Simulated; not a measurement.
## PtSe2 monolayer (2H) under uniaxial strain along a, the zigzag direction, with the width clamped

Aim: how do the optical modes of PtSe2 monolayer (2H) shift and split under this strain?

Calculated with an electronic-structure code; DFT PBE, scalar-relativistic, plane waves, PAW; PAW set soft_1.

This is a report of a sequence of runs, with most program output left out.

**1. The starting structure**

The cell holds 3 atoms: 1 Pt and 2 Se. Cell: a = 3.650 Å, b = 3.650 Å, c = 30.460 Å, α = 90.0°, β = 90.0°, γ = 120.0°. Vacuum lies along c. The height across the vacuum is the one that the program set for its solve, not the one typed.

**2. A rough relaxation first**

The start is far from rest, so a relaxation with loose tolerances brings it close first. The program lengthens the typed cell of 20.0 Å along the normal to 30.5 Å, as its cut-off of the electrostatics needs, and moves no atom.

Contents of input.yaml:

```yaml
crystal:
  lattice:
    - [3.65, 0.0, 0.0]
    - [-1.825, 3.16099, 0.0]
    - [0.0, 0.0, 20.0]
  atoms:
    - { symbol: Pt, position: [0.333333, 0.666667, 0.5] }
    - { symbol: Se, position: [0.666667, 0.333333, 0.58325] }
    - { symbol: Se, position: [0.666667, 0.333333, 0.41675] }
  periodic: [true, true, false]
kpoints:
  mp_grid: { grid: [6, 6, 1] }
hamiltonian:
  xc: pbe
  pseudopotentials: { kind: paw, paw: { folder: soft_1 } }
scf:
  occupations: { method: gaussian, width: 0.1 }
output:
  forces: true
  stress: true
  eigenvalues: true
relax:
  adjacent_minimum: "off"
  f_tol: 0.05
  max_steps: 80
  cell: { stress_2d_tol: 0.02 }
```

Command:

```console
$ dft run input.yaml --threads 4 --pin off --max-ram 16384MiB --backend cpu --events-out ev --progress --plain --runs-dir out
```

The job ended after 11 s (4 threads of Arm Neoverse V1, shared host; peak memory 0.65 GiB).

The steps of the relaxation:

```csv
step,energy less that of the first step (eV),largest force component (eV/Å),volume (Å³)
1,0.0000,1.6435,351.44
2,-0.3507,0.1576,346.17
3,-0.3528,0.0415,346.73
4,-0.3530,0.0004,346.47
5*,-0.3527,0.0003,346.47
```

Relaxation steps marked * repeat the geometry before them on a plane-wave basis chosen anew for their cell, so energy and pressure can jump there.

Forces are held to the 12 operations that the run works with; a distortion that breaks them can't arise in this run.

```
cell as run  before  after  change
      a (Å)   3.650  3.624  -0.7 %
      b (Å)   3.650  3.624  -0.7 %
```

The atoms that moved most (Å, along periodic axes as changes of fractional coordinates times the final cell, across vacuum about the mean position):

```
atom     dx     dy      dz  length
 Se3  0.000  0.000   0.181   0.181
 Se2  0.000  0.000  -0.181   0.181
```

The relaxed structure:

```xyz
3
Lattice="3.6241 0.0000 0.0000 -1.8121 3.1386 0.0000 0.0000 0.0000 30.4600" Properties=species:S:1:pos:R:3
Pt    0.0000    2.0924   10.0000
Se    1.8121    1.0462   11.4837
Se    1.8121    1.0462    8.5163
```

This step gave:

```
gap on the k-mesh : 0 eV
area per atom     : 3.792 Å²
```

The relaxation ends with a largest force component of 2.7e-4 eV/Å.

**3. Bringing the structure to rest**

The cell and atoms are relaxed, since residual forces and stress would shift the frequencies.

Contents of input.yaml:

```yaml
crystal:
  lattice:
    - [3.6241308874, 0.0, 0.0]
    - [-1.8120654437, 3.1385894152, 0.0]
    - [0.0, 0.0, 30.46]
  atoms:
    - { symbol: Pt, position: [0.3333333333, 0.6666666667, 0.3282994091] }
    - { symbol: Se, position: [0.6666666667, 0.3333333333, 0.3770101079] }
    - { symbol: Se, position: [0.6666666667, 0.3333333333, 0.2795887102] }
  periodic: [true, true, false]
kpoints:
  mp_grid: { grid: [15, 15, 1] }
hamiltonian:
  xc: pbe
  pseudopotentials: { kind: paw, paw: { folder: soft_1 } }
scf:
  occupations: { method: gaussian, width: 0.1 }
output:
  forces: true
  stress: true
  eigenvalues: true
  write_density: true
  write_potential: true
  elf: true
  volumetric_format: npy
relax:
  adjacent_minimum: "off"
  f_tol: 0.005
  max_steps: 80
  cell: { stress_2d_tol: 0.02 }
```

The job ended after 45 s (4 threads; peak memory 0.77 GiB; 2.9 min of CPU time).

The steps of the relaxation:

| step | energy less that of the first step (eV) | largest force component (eV/Å) | volume (Å³) |
| --- | --- | --- | --- |
| 1 | 0.0000 | 0.0255 | 346.47 |
| 2 | -0.0002 | 0.0148 | 347.28 |
| 3 | -0.0002 | 0.0045 | 347.70 |
| 4 | -0.0002 | 0.0000 | 347.96 |
| 5* | -0.0002 | 0.0001 | 347.96 |

Relaxation steps marked * repeat the geometry before them on a plane-wave basis chosen anew for their cell, so energy and pressure can jump there.

The run keeps the 12 symmetry operations that it works with, so distortions that break them were not tested.

```csv
cell as run,before,after,change
a (Å),3.624,3.632,+0.2 %
b (Å),3.624,3.632,+0.2 %
```

The relaxed structure:

```
Pt Se
1.0
     3.63188    0.00000    0.00000
    -1.81594    3.14530    0.00000
     0.00000    0.00000   30.46000
Pt Se
1 2
Direct
  0.33333 0.66667 0.32830
  0.66667 0.33333 0.37678
  0.66667 0.33333 0.27982
```

Numbers from this step:

```
area per atom : 3.808 Å²
```

Valence density in the ac plane at fractional y = 0.333, with atoms of Se within 0.2 Å of it. It is the smooth field of the valence electrons, not physical close to the nuclei.

Ten steps, logarithmic in the rise over the least value, from '0' (0 e/Å³) to '9' (20 e/Å³), each cell a mean:
```
00000000000000
00000000000000
00000000000000
00000000000000
00000000000000
00000000000000
00000000000000
00000000000000
00000000000000
00000000000000
00000000000000
00000000000000
00000000000000
00000000000000
10001124898532
22222223676422
22222223565322
10001134899632
00000000010000
00000000000000
00000000000000
00000000000000
00000000000000
00000000000000
```
Columns run along a (3.6 Å), rows up along c (30.5 Å). Atoms in or near the plane, at fractional coordinates: Se at (0.67, 0.38), Se at (0.67, 0.28).

Electrostatic potential energy in the ac plane at fractional y = 0.333, with atoms of Se within 0.2 Å of it. With pseudopotentials it is smooth inside the atoms' cores, unlike the true potential.

Ten even steps from '0' (-17 eV) to '9' (0 eV), each cell a mean:
```
99999999999999
99999999999999
99999999999999
99999999999999
99999999999999
99999999999999
99999999999999
99999999999999
99999999999999
99999999999999
99999999999999
99999999999999
99999999999999
99999999999999
78998610344114
66556532232225
65555542232235
78988510354003
99999999888899
99999999999999
99999999999999
99999999999999
99999999999999
99999999999999
```
Columns run along a (3.6 Å; values clipped at the 3rd and 97th percentile), rows up along c (30.5 Å). Atoms in or near the plane, at fractional coordinates: Se at (0.67, 0.38), Se at (0.67, 0.28).

ELF in the ac plane at fractional y = 0.333, with atoms of Se within 0.2 Å of it. It is the smooth field of the valence electrons, not physical close to the nuclei.

Ten even steps from '_' (0.00) to '@' (0.78), each cell a mean:
```
____________________________
____________________________
____________________________
____________________________
____________________________
____________________________
____________________________
____________________________
____________________________
____________________________
____________________________
____________________________
____________________________
..______..::++**######**++--
**::....==%%@@@@%%####@@@@@@
==------==++******++++******
==------==++****++++++****++
**::..::==%%@@@@##****%%@@@@
::______..--++##%%%%%%##**==
____________________________
____________________________
____________________________
____________________________
____________________________
```
Columns run along a (3.6 Å), rows up along c (30.5 Å). Atoms in or near the plane, at fractional coordinates: Se at (0.67, 0.38), Se at (0.67, 0.28).

**4. Tight relaxation**

Phonons need small forces and stress, so the relaxation is finished with tight tolerances on 15×15×1 k points.

input.yaml, the sections that differ from step 3:

```yaml
crystal:
  lattice:
    - [3.6318837562, 0.0, 0.0]
    - [-1.8159418781, 3.1453035964, 0.0]
    - [0.0, 0.0, 30.46]
  atoms:
    - { symbol: Pt, position: [0.3333333333, 0.6666666667, 0.3282994091] }
    - { symbol: Se, position: [0.6666666667, 0.3333333333, 0.3767816303] }
    - { symbol: Se, position: [0.6666666667, 0.3333333333, 0.2798171878] }
  periodic: [true, true, false]
scf:
  occupations: { method: methfessel_paxton, width: 0.2 }
relax:
  adjacent_minimum: "off"
  f_tol: 0.001
  max_steps: 60
  cell: { stress_2d_tol: 0.002 }
# kpoints, hamiltonian, output: as in step 3
```

Run time: 42 s. Hardware: 4 threads; peak memory 0.77 GiB.

Relaxation path:

| step | energy less that of the first step (eV) | largest force component (eV/Å) | volume (Å³) |
| --- | --- | --- | --- |
| 1 | 0.0000 | 0.0126 | 347.96 |
| 2 | 0.0000 | 0.0070 | 348.33 |
| 3 | 0.0000 | 0.0023 | 348.54 |
| 4 | 0.0000 | 0.0000 | 348.68 |
| 5* | -0.0001 | 0.0000 | 348.68 |

Relaxation steps marked * repeat the geometry before them on a plane-wave basis chosen anew for their cell, so energy and pressure can jump there.

The run keeps the 12 symmetry operations that it works with, so distortions that break them were not tested.

```
cell as run  before  after  change
      a (Å)   3.632  3.636  +0.1 %
      b (Å)   3.632  3.636  +0.1 %
```

Final coordinates:

```cif
data_structure
_symmetry_space_group_name_H-M 'P 1'
_symmetry_Int_Tables_number 1
_cell_length_a 3.6357
_cell_length_b 3.6357
_cell_length_c 30.4600
_cell_angle_alpha 90.000
_cell_angle_beta 90.000
_cell_angle_gamma 120.000
_cell_volume 348.68
loop_
_atom_site_label
_atom_site_type_symbol
_atom_site_fract_x
_atom_site_fract_y
_atom_site_fract_z
_atom_site_occupancy
Pt1 Pt 0.33333 0.66667 0.32830 1
Se2 Se 0.66667 0.33333 0.37667 1
Se3 Se 0.66667 0.33333 0.27993 1
```

Numbers from this step:

```
area per atom : 3.816 Å²
```

Valence density in the ac plane at fractional y = 0.333, with atoms of Se within 0.2 Å of it. It is the smooth field of the valence electrons, not physical close to the nuclei.

Ten steps, logarithmic in the rise over the least value, from '_' (0 e/Å³) to '@' (20 e/Å³), each cell a mean:
```
____________________________
____________________________
____________________________
____________________________
____________________________
____________________________
____________________________
____________________________
____________________________
____________________________
____________________________
____________________________
____________________________
____________________________
..______....::==%%@@%%++--::
::::::::::::::--**##**==::::
::::::::::::::--++**++--::::
..______....--==%%@@@@**--::
__________________..________
____________________________
____________________________
____________________________
____________________________
____________________________
```
Columns run along a (3.6 Å), rows up along c (30.5 Å). Atoms in or near the plane, at fractional coordinates: Se at (0.67, 0.38), Se at (0.67, 0.28).

Electrostatic potential energy in the ac plane at fractional y = 0.333, with atoms of Se within 0.2 Å of it. With pseudopotentials it is smooth inside the atoms' cores, unlike the true potential.

Ten even steps from '0' (-16 eV) to '9' (0 eV), each cell a mean:
```
99999999999999
99999999999999
99999999999999
99999999999999
99999999999999
99999999999999
99999999999999
99999999999999
99999999999999
99999999999999
99999999999999
99999999999999
99999999999999
99999999999999
78998610344114
66556532232125
65555542232235
78988510354003
99999999888899
99999999999999
99999999999999
99999999999999
99999999999999
99999999999999
```
Columns run along a (3.6 Å; values clipped at the 3rd and 97th percentile), rows up along c (30.5 Å). Atoms in or near the plane, at fractional coordinates: Se at (0.67, 0.38), Se at (0.67, 0.28).

ELF in the ac plane at fractional y = 0.333, with atoms of Se within 0.2 Å of it. It is the smooth field of the valence electrons, not physical close to the nuclei.

Ten even steps from '0' (0.00) to '9' (0.78), each cell a mean:
```
00000000000000
00000000000000
00000000000000
00000000000000
00000000000000
00000000000000
00000000000000
00000000000000
00000000000000
00000000000000
00000000000000
00000000000000
00000000000000
10001256777653
62114899877999
43334566655666
43334566555665
62124899766899
20001357888764
00000000000000
00000000000000
00000000000000
00000000000000
00000000000000
```
Columns run along a (3.6 Å), rows up along c (30.5 Å). Atoms in or near the plane, at fractional coordinates: Se at (0.67, 0.38), Se at (0.67, 0.28).

The largest force component left is 0.043 meV/Å, within the tolerances set.

**5. Zone-centre response at rest**

Phonons follow from the second derivative of the energy, found here by linear response.

The modes at rest are the reference of the series.

input.yaml, the sections that differ from step 4:

```yaml
crystal:
  lattice:
    - [3.6356522759, 0.0, 0.0]
    - [-1.817826138, 3.1485672303, 0.0]
    - [0.0, 0.0, 30.46]
  atoms:
    - { symbol: Pt, position: [0.3333333333, 0.6666666667, 0.3282994091] }
    - { symbol: Se, position: [0.6666666667, 0.3333333333, 0.3766691291] }
    - { symbol: Se, position: [0.6666666667, 0.3333333333, 0.279929689] }
  periodic: [true, true, false]
output:
  eigenvalues: true
phonons:
  method: dfpt
# kpoints, hamiltonian, scf: as in step 4
# relax: removed
```

Run time: 3.4 min. Hardware: 4 threads; peak memory 2.3 GiB; 13 min of CPU time.

Numbers from this step:

```yaml
sum_rule_residual_before_enforcement: 3.51e-5 eV/Å²
point_group: -6m2
highest_optical_mode_at_the_zone_centre_no_lo_to_term: 192.0 cm⁻¹
lowest_optical_zone_centre_mode: 102.4 cm⁻¹
```

Patterns of degenerate modes are one choice out of their space. Modes at Γ, with each element's share of the kinetic energy:

```
mode  frequency (cm⁻¹)  symmetry  Pt %  Se %
   1               0.0  acoustic    55    45
   2               0.0  acoustic    55    45
   3               0.0  acoustic    55    45
   4             102.4       E''     0   100
   5             102.4       E''     0   100
   6             106.6        E'    45    55
   7             106.6        E'    45    55
   8             130.2      A2''    45    55
   9             192.0       A1'     0   100
```

Displacements in mode 5 (102.4 cm⁻¹), the largest set to 1:
```
Pt1  0.00  0.00  0.00
Se2  0.35  1.00  0.00
Se3 -0.35 -1.00  0.00
```

Displacements in mode 9 (192.0 cm⁻¹), the largest set to 1:
```
Pt1  0.00  0.00  0.00
Se2  0.00  0.00  1.00
Se3  0.00  0.00 -1.00
```

Before it was imposed, the acoustic sum rule was missed by 3.5e-5 eV/Å². Small misses are needed for a sound result but don't prove that mesh and cutoff are converged. The lowest optical mode is real, 102 cm⁻¹.

**6. A member of the series: uniaxial strain of +5 % along a, the zigzag direction, with the width clamped**

The cell takes a uniaxial strain of +5 % along a, the zigzag direction, with the width clamped. The cell is held, and the atoms relax in it.

input.yaml, the sections that differ from step 5:

```yaml
crystal:
  lattice:
    - [3.8174348899, 0.0, 0.0]
    - [-1.9087174449, 3.1485672303, 0.0]
    - [0.0, 0.0, 30.46]
  atoms:
    - { symbol: Pt, position: [0.3262644751, 0.6525289502, 0.3282994091] }
    - { symbol: Se, position: [0.6702010958, 0.3404021917, 0.3751948214] }
    - { symbol: Se, position: [0.6702010958, 0.3404021917, 0.2814039968] }
  periodic: [true, true, false]
output:
  forces: true
  stress: true
  eigenvalues: true
relax:
  adjacent_minimum: "off"
  f_tol: 0.001
  max_steps: 60
# kpoints, hamiltonian, scf: as in step 5
# phonons: removed
```

Run time: 87 s. Hardware: 4 threads; peak memory 1.1 GiB.

Step by step:

```csv
step,energy less that of the first step (eV),largest force component (eV/Å)
1,0.0000,0.1138
2,-0.0010,0.0688
3,-0.0015,0.0288
4,-0.0016,0.0105
5,-0.0017,0.0002
6,-0.0017,0.0002
```

The run keeps the 4 symmetry operations that it works with, so distortions that break them were not tested.

The atoms that moved most (Å):

| atom | dx | dy | dz | length |
| --- | --- | --- | --- | --- |
| Se2 | 0.000 | 0.005 | -0.011 | 0.012 |
| Se3 | 0.000 | 0.005 | 0.011 | 0.012 |
| Pt1 | 0.000 | -0.010 | 0.000 | 0.010 |

The relaxed structure:

```cif
data_structure
_symmetry_space_group_name_H-M 'P 1'
_symmetry_Int_Tables_number 1
_cell_length_a 3.8174
_cell_length_b 3.6819
_cell_length_c 30.4600
_cell_angle_alpha 90.000
_cell_angle_beta 90.000
_cell_angle_gamma 121.225
_cell_volume 366.11
loop_
_atom_site_label
_atom_site_type_symbol
_atom_site_fract_x
_atom_site_fract_y
_atom_site_fract_z
_atom_site_occupancy
Pt1 Pt 0.32474 0.64948 0.32830 1
Se2 Se 0.67096 0.34193 0.37482 1
Se3 Se 0.67096 0.34193 0.28178 1
```

This step gave:

| Quantity | Value |
| --- | --- |
| area per atom | 4.006 Å² |

The largest force component left is 0.20 meV/Å.

**7. Zone-centre modes of the member: uniaxial strain of +5 % along a, the zigzag direction, with the width clamped**

The zone-centre modes follow for uniaxial strain of +5 % along a, the zigzag direction, with the width clamped.

input.yaml, the sections that differ from step 6:

```yaml
crystal:
  lattice:
    - [3.8174348899, 0.0, 0.0]
    - [-1.9087174449, 3.1485672303, 0.0]
    - [0.0, 0.0, 30.46]
  atoms:
    - { symbol: Pt, position: [0.3247398217, 0.6494796434, 0.3282994091] }
    - { symbol: Se, position: [0.6709634225, 0.3419268451, 0.3748190147] }
    - { symbol: Se, position: [0.6709634225, 0.3419268451, 0.2817798035] }
  periodic: [true, true, false]
output:
  eigenvalues: true
phonons:
  method: dfpt
# kpoints, hamiltonian, scf: as in step 6
# relax: removed
```

Run time: 4.6 min. Hardware: 4 threads; peak memory 2.4 GiB; 18 min of CPU time.

Numbers from this step:

```yaml
sum_rule_residual_before_enforcement: 5.17e-5 eV/Å²
point_group: mm2
highest_optical_mode_at_the_zone_centre_no_lo_to_term: 188.9 cm⁻¹
lowest_optical_zone_centre_mode: 86.03 cm⁻¹
```

Patterns of degenerate modes are one choice out of their space. Modes at Γ, with each element's share of the kinetic energy:

| mode | frequency (cm⁻¹) | symmetry | Pt % | Se % |
| --- | --- | --- | --- | --- |
| 1 | 0.0 | acoustic | 55 | 45 |
| 2 | 0.0 | acoustic | 55 | 45 |
| 3 | 0.0 | acoustic | 55 | 45 |
| 4 | 86.0 | B1 | 13 | 87 |
| 5 | 97.3 | B2 | 45 | 55 |
| 6 | 100.3 | A2 | 0 | 100 |
| 7 | 107.5 | A1 | 45 | 55 |
| 8 | 126.9 | B1 | 32 | 68 |
| 9 | 188.9 | A1 | 0 | 100 |

The lowest optical mode is real, 86.0 cm⁻¹, and the highest lies at 188.9 cm⁻¹.

(Continued in part 2 of 2.)

[Logs are printed without paths, hosts, clocks, repeated set-up lines and the standing remarks that a program may print on its own settings, such as how far it seeks lower states.]

[Hosts, paths, dates, database ids (printed as entryN), source tags and the programs' standing remarks are cut or masked in the printed files.]
